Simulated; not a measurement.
# CdSe/CdS: band offsets and transmission through a thin layer, part 2 of 3

Is the second crystal in CdSe/CdS a barrier for electrons, for holes, or both? The lead is CdSe zinc blende(001) and the layer set into it CdS zinc blende(001), on a common net of side 4.384 Å (+0.0 % and +4.4 % against typed lattice constants near PBE's). Layer spacings come from each crystal relaxed along the normal on that net, and the joins take bond lengths estimated from both crystals. The first steps treat the bulk crystals alone. A measured valence offset exists (0.42 eV, CdSe higher) and is compared at the end.

PBE DFT, plane waves, PAW files (the session's first sound run).

So far, slowest decay in the lead, at its filling level (Å⁻¹): step 6 (transmission through the layer, stack CdSe 12 / CdS 2 …) 0.0408.

## Step 8: T(E) of the stack, stack CdSe 12 / CdS 6, barrier thickness 8.22 Å

System of this step: CdSe (12) / CdS (6). The cell holds 18 atoms: 9 Cd, 6 Se and 3 S. Its edges and angles: a = 4.384 Å, b = 4.384 Å, c = 27.020 Å, α = 85.3°, β = 85.3°, γ = 90.0°. Regions: 0: CdSe, 12 atoms (6 Cd and 6 Se); 1: CdS, 6 atoms (3 Cd and 3 S). The structure's axis is c.

input.yaml reads:

```yaml
crystal:
  lattice:
    - [4.384, 0.0, 0.0]
    - [0.0, 4.384, 0.0]
    - [2.192, 2.192, 26.8416297491]
  atoms:
    - { symbol: Cd, position: [0.0, 0.0, 0.0] }
    - { symbol: Se, position: [0.4711767992, -0.0288232008, 0.0576464017] }
    - { symbol: Cd, position: [0.4423535983, 0.4423535983, 0.1152928033] }
    - { symbol: Se, position: [-0.0864696025, 0.4135303975, 0.172939205] }
    - { symbol: Cd, position: [-0.1152928033, -0.1152928033, 0.2305856067] }
    - { symbol: Se, position: [0.3558839958, -0.1441160042, 0.2882320083] }
    - { symbol: Cd, position: [0.327060795, 0.327060795, 0.34587841] }
    - { symbol: Se, position: [-0.2017624058, 0.2982375942, 0.4035248116] }
    - { symbol: Cd, position: [-0.2305856067, -0.2305856067, 0.4611712133] }
    - { symbol: Se, position: [0.2405911925, -0.2594088075, 0.518817615] }
    - { symbol: Cd, position: [0.2117679917, 0.2117679917, 0.5764640166] }
    - { symbol: Se, position: [-0.3170552092, 0.1829447908, 0.6341104183] }
    - { symbol: Cd, position: [-0.3467900719, -0.3467900719, 0.6935801438] }
    - { symbol: S, position: [0.1275063378, -0.3724936622, 0.7449873244] }
    - { symbol: Cd, position: [0.1018027475, 0.1018027475, 0.7963945051] }
    - { symbol: S, position: [-0.4239008428, 0.0760991572, 0.8478016857] }
    - { symbol: Cd, position: [-0.4496044331, -0.4496044331, 0.8992088663] }
    - { symbol: S, position: [0.0246919765, -0.4753080235, 0.9506160469] }
kpoints:
  mp_grid: { grid: [6, 6, 1] }
scf:
  occupations: { method: fermi_dirac, width: 0.02585 }
  max_iter: 120
hamiltonian:
  xc: pbe
output:
  eigenvalues: true
  transmission:
    leads: [[5, 7]]
    kpoints: [[0.0, 0.0]]
    e_range: [-1.75, 2.25]
    de: 0.05
  write_potential: true
  write_density: true
  volumetric_format: npy
```

Started as:

```sh
$ dft run input.yaml --threads 4 --pin off --max-ram 10240MiB --backend cpu --events-out ev --progress --plain --runs-dir out
```

Run time: 73 s. Hardware: 4 threads of Arm Neoverse V1, shared host; peak memory 2.6 GiB.

At the listed wavevectors the lead's channels close after -0.25 eV and open again at +0.30 eV (grid energies). At +0.50 eV, 0.2 eV over the upper of these grid energies, the mean transmission is 0.97, and at -0.45 eV it is 0.99. In the worse lead the potential repeats within 6.3 meV, which the program lets pass.

## Step 9: T(E) of the stack, stack CdSe 12 / CdS 8, barrier thickness 10.98 Å

System of this step: CdSe (12) / CdS (8). The cell holds 20 atoms: 10 Cd, 6 Se and 4 S. Its edges and angles: a = 4.384 Å, b = 4.384 Å, c = 29.601 Å, α = 90.0°, β = 90.0°, γ = 90.0°. Regions: 0: CdSe, 12 atoms (6 Cd and 6 Se); 1: CdS, 8 atoms (4 Cd and 4 S). The structure's axis is c.

input.yaml, the sections that differ from step 8:

```yaml
crystal:
  lattice:
    - [4.384, 0.0, 0.0]
    - [0.0, 4.384, 0.0]
    - [0.0, 0.0, 29.6013347663]
  atoms:
    - { symbol: Cd, position: [0.0, 0.0, 0.0] }
    - { symbol: Se, position: [0.5, 0.0, 0.052272081] }
    - { symbol: Cd, position: [0.5, 0.5, 0.1045441621] }
    - { symbol: Se, position: [0.0, 0.5, 0.1568162431] }
    - { symbol: Cd, position: [0.0, 0.0, 0.2090883242] }
    - { symbol: Se, position: [0.5, 0.0, 0.2613604052] }
    - { symbol: Cd, position: [0.5, 0.5, 0.3136324862] }
    - { symbol: Se, position: [0.0, 0.5, 0.3659045673] }
    - { symbol: Cd, position: [0.0, 0.0, 0.4181766483] }
    - { symbol: Se, position: [0.5, 0.0, 0.4704487294] }
    - { symbol: Cd, position: [0.5, 0.5, 0.5227208104] }
    - { symbol: Se, position: [0.0, 0.5, 0.5749928915] }
    - { symbol: Cd, position: [0.0, 0.0, 0.6289183096] }
    - { symbol: S, position: [0.5, 0.0, 0.6755328463] }
    - { symbol: Cd, position: [0.5, 0.5, 0.7221473831] }
    - { symbol: S, position: [0.0, 0.5, 0.7687619199] }
    - { symbol: Cd, position: [0.0, 0.0, 0.8153764567] }
    - { symbol: S, position: [0.5, 0.0, 0.8619909935] }
    - { symbol: Cd, position: [0.5, 0.5, 0.9086055303] }
    - { symbol: S, position: [0.0, 0.5, 0.9552200671] }
# kpoints, scf, hamiltonian, output: as in step 8
```

Run time: 73 s. Hardware: 4 threads; peak memory 2.8 GiB.

At the listed wavevectors the lead's channels close after -0.25 eV and open again at +0.30 eV (grid energies). At +0.50 eV, 0.2 eV over the upper of these grid energies, the mean transmission is 0.95, and at -0.45 eV it is 0.84. In the worse lead the potential repeats within 2.3 meV, which the program lets pass.

## Step 10: Transmission through the layer, stack CdSe 12 / CdS 10, barrier thickness 13.74 Å

System of this step: CdSe (12) / CdS (10). The cell holds 22 atoms: 11 Cd, 6 Se and 5 S. Cell: a = 4.384 Å, b = 4.384 Å, c = 32.509 Å, α = 86.1°, β = 86.1°, γ = 90.0°. Regions: 0: CdSe, 12 atoms (6 Cd and 6 Se); 1: CdS, 10 atoms (5 Cd and 5 S). The structure's axis is c.

input.yaml reads:

```yaml
crystal:
  lattice:
    - [4.384, 0.0, 0.0]
    - [0.0, 4.384, 0.0]
    - [2.192, 2.192, 32.3610397835]
  atoms:
    - { symbol: Cd, position: [0.0, 0.0, 0.0] }
    - { symbol: Se, position: [0.4760928051, -0.0239071949, 0.0478143898] }
    - { symbol: Cd, position: [0.4521856102, 0.4521856102, 0.0956287796] }
    - { symbol: Se, position: [-0.0717215847, 0.4282784153, 0.1434431693] }
    - { symbol: Cd, position: [-0.0956287796, -0.0956287796, 0.1912575591] }
    - { symbol: Se, position: [0.3804640256, -0.1195359744, 0.2390719489] }
    - { symbol: Cd, position: [0.3565568307, 0.3565568307, 0.2868863387] }
    - { symbol: Se, position: [-0.1673503642, 0.3326496358, 0.3347007284] }
    - { symbol: Cd, position: [-0.1912575591, -0.1912575591, 0.3825151182] }
    - { symbol: Se, position: [0.284835246, -0.215164754, 0.430329508] }
    - { symbol: Cd, position: [0.2609280511, 0.2609280511, 0.4781438978] }
    - { symbol: Se, position: [-0.2629791438, 0.2370208562, 0.5259582876] }
    - { symbol: Cd, position: [-0.28764251, -0.28764251, 0.5752850201] }
    - { symbol: S, position: [0.1910378334, -0.3089621666, 0.6179243332] }
    - { symbol: Cd, position: [0.1697181768, 0.1697181768, 0.6605636463] }
    - { symbol: S, position: [-0.3516014797, 0.1483985203, 0.7032029595] }
    - { symbol: Cd, position: [-0.3729211363, -0.3729211363, 0.7458422726] }
    - { symbol: S, position: [0.1057592071, -0.3942407929, 0.7884815857] }
    - { symbol: Cd, position: [0.0844395506, 0.0844395506, 0.8311208989] }
    - { symbol: S, position: [-0.436880106, 0.063119894, 0.873760212] }
    - { symbol: Cd, position: [-0.4581997626, -0.4581997626, 0.9163995251] }
    - { symbol: S, position: [0.0204805809, -0.4795194191, 0.9590388383] }
kpoints:
  mp_grid: { grid: [6, 6, 1] }
scf:
  occupations: { method: fermi_dirac, width: 0.02585 }
  max_iter: 120
hamiltonian:
  xc: pbe
output:
  eigenvalues: true
  dos: { projected: true, e_range: [-5, 7], de: 0.05 }
  transmission:
    leads: [[5, 7]]
    kpoints: [[0.0, 0.0]]
    e_range: [-1.75, 2.25]
    de: 0.05
  write_potential: true
  write_density: true
  volumetric_format: npy
checkpoint:
  write: b10.run
  compress: false
  write_wavefunctions: false
```

Elapsed: 2.1 min, on 4 threads; peak memory 3.5 GiB.

At the listed wavevectors the lead's channels close after -0.25 eV and open again at +0.30 eV (grid energies). At +0.50 eV, 0.2 eV over the upper of these grid energies, the mean transmission is 0.94, and at -0.45 eV it is 0.73. In the worse lead the potential repeats within 6.2 meV, which the program lets pass.

## Step 11: Side by side

Times are for 4 threads of Arm Neoverse V1, shared host. The series side by side:

```tsv
no.	barrier thickness (Å)	potential step in the lower lead (meV)	time	memory (GiB)
1	2.71	6.1	49 s	1.8
2	5.47	6.4	52 s	2.1
3	8.22	6.3	73 s	2.6
4	10.98	2.3	73 s	2.8
5	13.74	6.2	2.1 min	3.5
```

The runs together. Table of transmission, mean over the listed wavevectors by energy, zero at the Fermi level:

```tsv
energy (eV)	2.71	5.47	8.22	10.98	13.74
-1.700	1.79	3.00	1.77	3.00	1.77
-1.600	1.95	2.87	1.99	2.62	2.11
-1.400	2.15	2.47	2.63	2.10	2.96
-1.250	2.25	2.22	2.98	2.22	2.25
-1.200	2.27	2.15	2.93	2.37	2.11
-1.050	2.33	1.97	2.30	2.97	2.27
-1.000	2.34	1.91	2.07	2.82	2.60
-0.800	2.37	1.72	1.43	1.31	1.28
-0.750	2.37	1.67	1.33	1.16	1.07
-0.600	2.35	1.53	1.13	0.952	0.858
-0.400	2.17	1.28	0.944	0.791	0.678
-0.200	0	0	0	0	0
0.000	0	0	0	0	0
0.200	0	0	0	0	0
0.400	0.998	0.987	0.970	0.947	0.921
0.600	0.998	0.988	0.974	0.961	0.951
0.800	0.998	0.989	0.979	0.974	0.977
1.000	0.998	0.990	0.985	0.987	0.993
1.200	0.998	0.992	0.991	0.995	1.000
1.400	0.998	0.994	0.995	0.999	1.000
1.600	0.999	0.995	0.998	1.000	0.998
1.800	0.999	0.997	0.999	1.000	0.997
2.000	0.999	0.998	1.000	0.999	0.998
2.200	1.000	0.999	1.000	0.999	0.999
```

## Step 12: Band offsets

This step: Band offsets by the line-up of averaged potentials, PBE DFT, plane waves, PAW files.

The middles of both crystals in the thickest stack are taken as bulk-like. The averaged potential there ties each bulk run's band edges to one scale.

align.yaml reads:

```yaml
offset:
  left: { bulk: { run: CdSe.run }, window: [5.44, 11.629], period: 3.0946 }
  right: { bulk: { run: CdS.run }, window: [22.508, 27.09], period: 2.7597 }
  interface: { run: b10.run, axis: 3 }
```

Started as:

```sh
$ dft align-bands align.yaml -- --threads 4 --pin off
```

It took 16 s on 4 threads.

Numbers from this step:

```
valence-band offset                            : -0.2385 eV
conduction-band offset                         : 0.07061 eV
line-up of the mean potentials                 : -0.8014 eV
climb of the potential across the left window  : -0.001612 eV
climb of the potential across the right window : -0.002098 eV
```

The valence offset is -0.24 eV. Inside the windows the averaged potential varies by 0.0023 eV at most, within the program's limit of 0.03 eV. By hand: the valence edge lies +0.347 eV from the mean potential in the first crystal and +0.910 eV in the second, and the means differ by -0.801 eV across the join, so the offset is (+0.910) − (+0.347) + (-0.801) = -0.239 eV.

## Step 13: The alignment as a diagram

This step: Band alignment, PBE DFT, plane waves, PAW files.

No new run: the edges on one scale.

The band alignment (eV, zero at the valence edge of the left side):

```tsv
	conduction bottom	valence top
CdSe (PBE)	0.49	0.00
CdS (PBE)	0.56	-0.24
```

## Step 14: Relaxation

This step: PBE DFT, plane waves, PAW files.

The stack is relaxed at a fixed cell, since the spacings at the joins were only estimated. The total length stays as laid. The atoms in the middle of the lead are held.

input.yaml, as its differences from that of step 10:

```diff
@@ -31,3 +31,3 @@
 scf:
-  occupations: { method: fermi_dirac, width: 0.02585 }
+  occupations: { method: fixed }
   max_iter: 120
@@ -35,16 +35,7 @@
   xc: pbe
+relax:
+  f_tol: 0.03
+  max_steps: 40
+  constraints: [{ sites: [2, 3, 4, 5, 6, 7, 8, 9] }]
 output:
-  eigenvalues: true
-  dos: { projected: true, e_range: [-5, 7], de: 0.05 }
-  transmission:
-    leads: [[5, 7]]
-    kpoints: [[0.0, 0.0]]
-    e_range: [-1.75, 2.25]
-    de: 0.05
-  write_potential: true
-  write_density: true
-  volumetric_format: npy
-checkpoint:
-  write: b10.run
-  compress: false
-  write_wavefunctions: false
+  forces: true
```

Started as:

```sh
$ dft run input.yaml --threads 4 --pin off --max-ram 10240MiB --backend cpu --events-out ev --progress --plain --runs-dir out
```

Run time: 3.7 min. Hardware: 4 threads; peak memory 3.4 GiB.

Relaxation path:

```tsv
step	energy less that of the first step (eV)	largest force component (eV/Å)
1	0.0000	0.2218
2	-0.0082	0.1730
3	-0.0126	0.0065
4	-0.0126	0.0065
```

The atoms that moved most (Å):

```tsv
atom	dx	dy	dz	length
Cd13	0.000	0.000	-0.059	0.059
S14	0.000	0.000	-0.052	0.052
Cd21	0.000	0.000	-0.052	0.052
Cd17	0.000	0.000	-0.051	0.051
S16	0.000	0.000	-0.051	0.051
Cd15	0.000	0.000	-0.051	0.051
Cd19	0.000	0.000	-0.051	0.051
S18	0.000	0.000	-0.050	0.050
```

Numbers from this step:

```yaml
free_energy: -128137.7537 eV
fermi_energy: 6.471 eV
```

The largest force component on a free atom ends at 0.0065 eV/Å.

## Step 15: T(E) with relaxed joins, stack CdSe 12 / CdS 10, barrier thickness 13.74 Å

This step: PBE DFT, plane waves, PAW files; ballistic transmission by layer matching, the first crystal as both leads.

T(E) again on the relaxed positions.

input.yaml reads:

```yaml
crystal:
  lattice:
    - [4.384, 0.0, 0.0]
    - [0.0, 4.384, 0.0]
    - [2.192, 2.192, 32.3610397835]
  atoms:
    - { symbol: Cd, position: [-0.0001723747, -0.0001722334, 0.0003453482] }
    - { symbol: Se, position: [0.476018919, -0.0239806659, 0.0479619166] }
    - { symbol: Cd, position: [0.4521856102, 0.4521856102, 0.0956287796] }
    - { symbol: Se, position: [-0.0717215847, 0.4282784153, 0.1434431693] }
    - { symbol: Cd, position: [-0.0956287795, -0.0956287796, 0.1912575591] }
    - { symbol: Se, position: [0.3804640256, -0.1195359745, 0.2390719489] }
    - { symbol: Cd, position: [0.3565568306, 0.3565568306, 0.2868863387] }
    - { symbol: Se, position: [-0.1673503642, 0.3326496358, 0.3347007284] }
    - { symbol: Cd, position: [-0.1912575591, -0.1912575591, 0.3825151182] }
    - { symbol: Se, position: [0.284835246, -0.215164754, 0.430329508] }
    - { symbol: Cd, position: [0.2609264506, 0.2609254609, 0.4781482806] }
    - { symbol: Se, position: [-0.2629261063, 0.2370734755, 0.5258525231] }
    - { symbol: Cd, position: [-0.2867305091, -0.286731117, 0.57346103] }
    - { symbol: S, position: [0.1918394134, -0.3081600773, 0.6163205433] }
    - { symbol: Cd, position: [0.1705050658, 0.1705047616, 0.6589901123] }
    - { symbol: S, position: [-0.3508146896, 0.1491857826, 0.7016289115] }
    - { symbol: Cd, position: [-0.3721331886, -0.3721334181, 0.7442667111] }
    - { symbol: S, position: [0.1065390794, -0.3934603874, 0.7869214661] }
    - { symbol: Cd, position: [0.0852255557, 0.0852254628, 0.8295491641] }
    - { symbol: S, position: [-0.4361012362, 0.0638994046, 0.872202037] }
    - { symbol: Cd, position: [-0.4574004793, -0.4574005985, 0.9148013309] }
    - { symbol: S, position: [0.0212560541, -0.4787430862, 0.9574874935] }
kpoints:
  mp_grid: { grid: [6, 6, 1] }
scf:
  occupations: { method: fermi_dirac, width: 0.02585 }
  max_iter: 120
hamiltonian:
  xc: pbe
output:
  eigenvalues: true
  dos: null
  transmission:
    leads: [[5, 7]]
    kpoints: [[0.0, 0.0]]
    e_range: [-1.75, 2.25]
    de: 0.05
  write_potential: true
  write_density: true
  volumetric_format: npy
checkpoint:
  write: relaxed.run
  compress: false
  write_wavefunctions: false
```

Wall time 1.8 min (4 threads); peak memory 3.5 GiB.

This step gave:

```
free energy                      : -128137.7539 eV
Fermi energy                     : 6.797 eV
potential step in the lower lead : 1.1 meV
```

(Part 2 of 3 ends here.)

[Logs are printed without paths, hosts, clocks, repeated set-up lines and the standing remarks that a program may print on its own settings, such as how far it seeks lower states.]

[Hosts, paths, dates, database ids (printed as entryN), source tags and the programs' standing remarks are cut or masked in the printed files.]
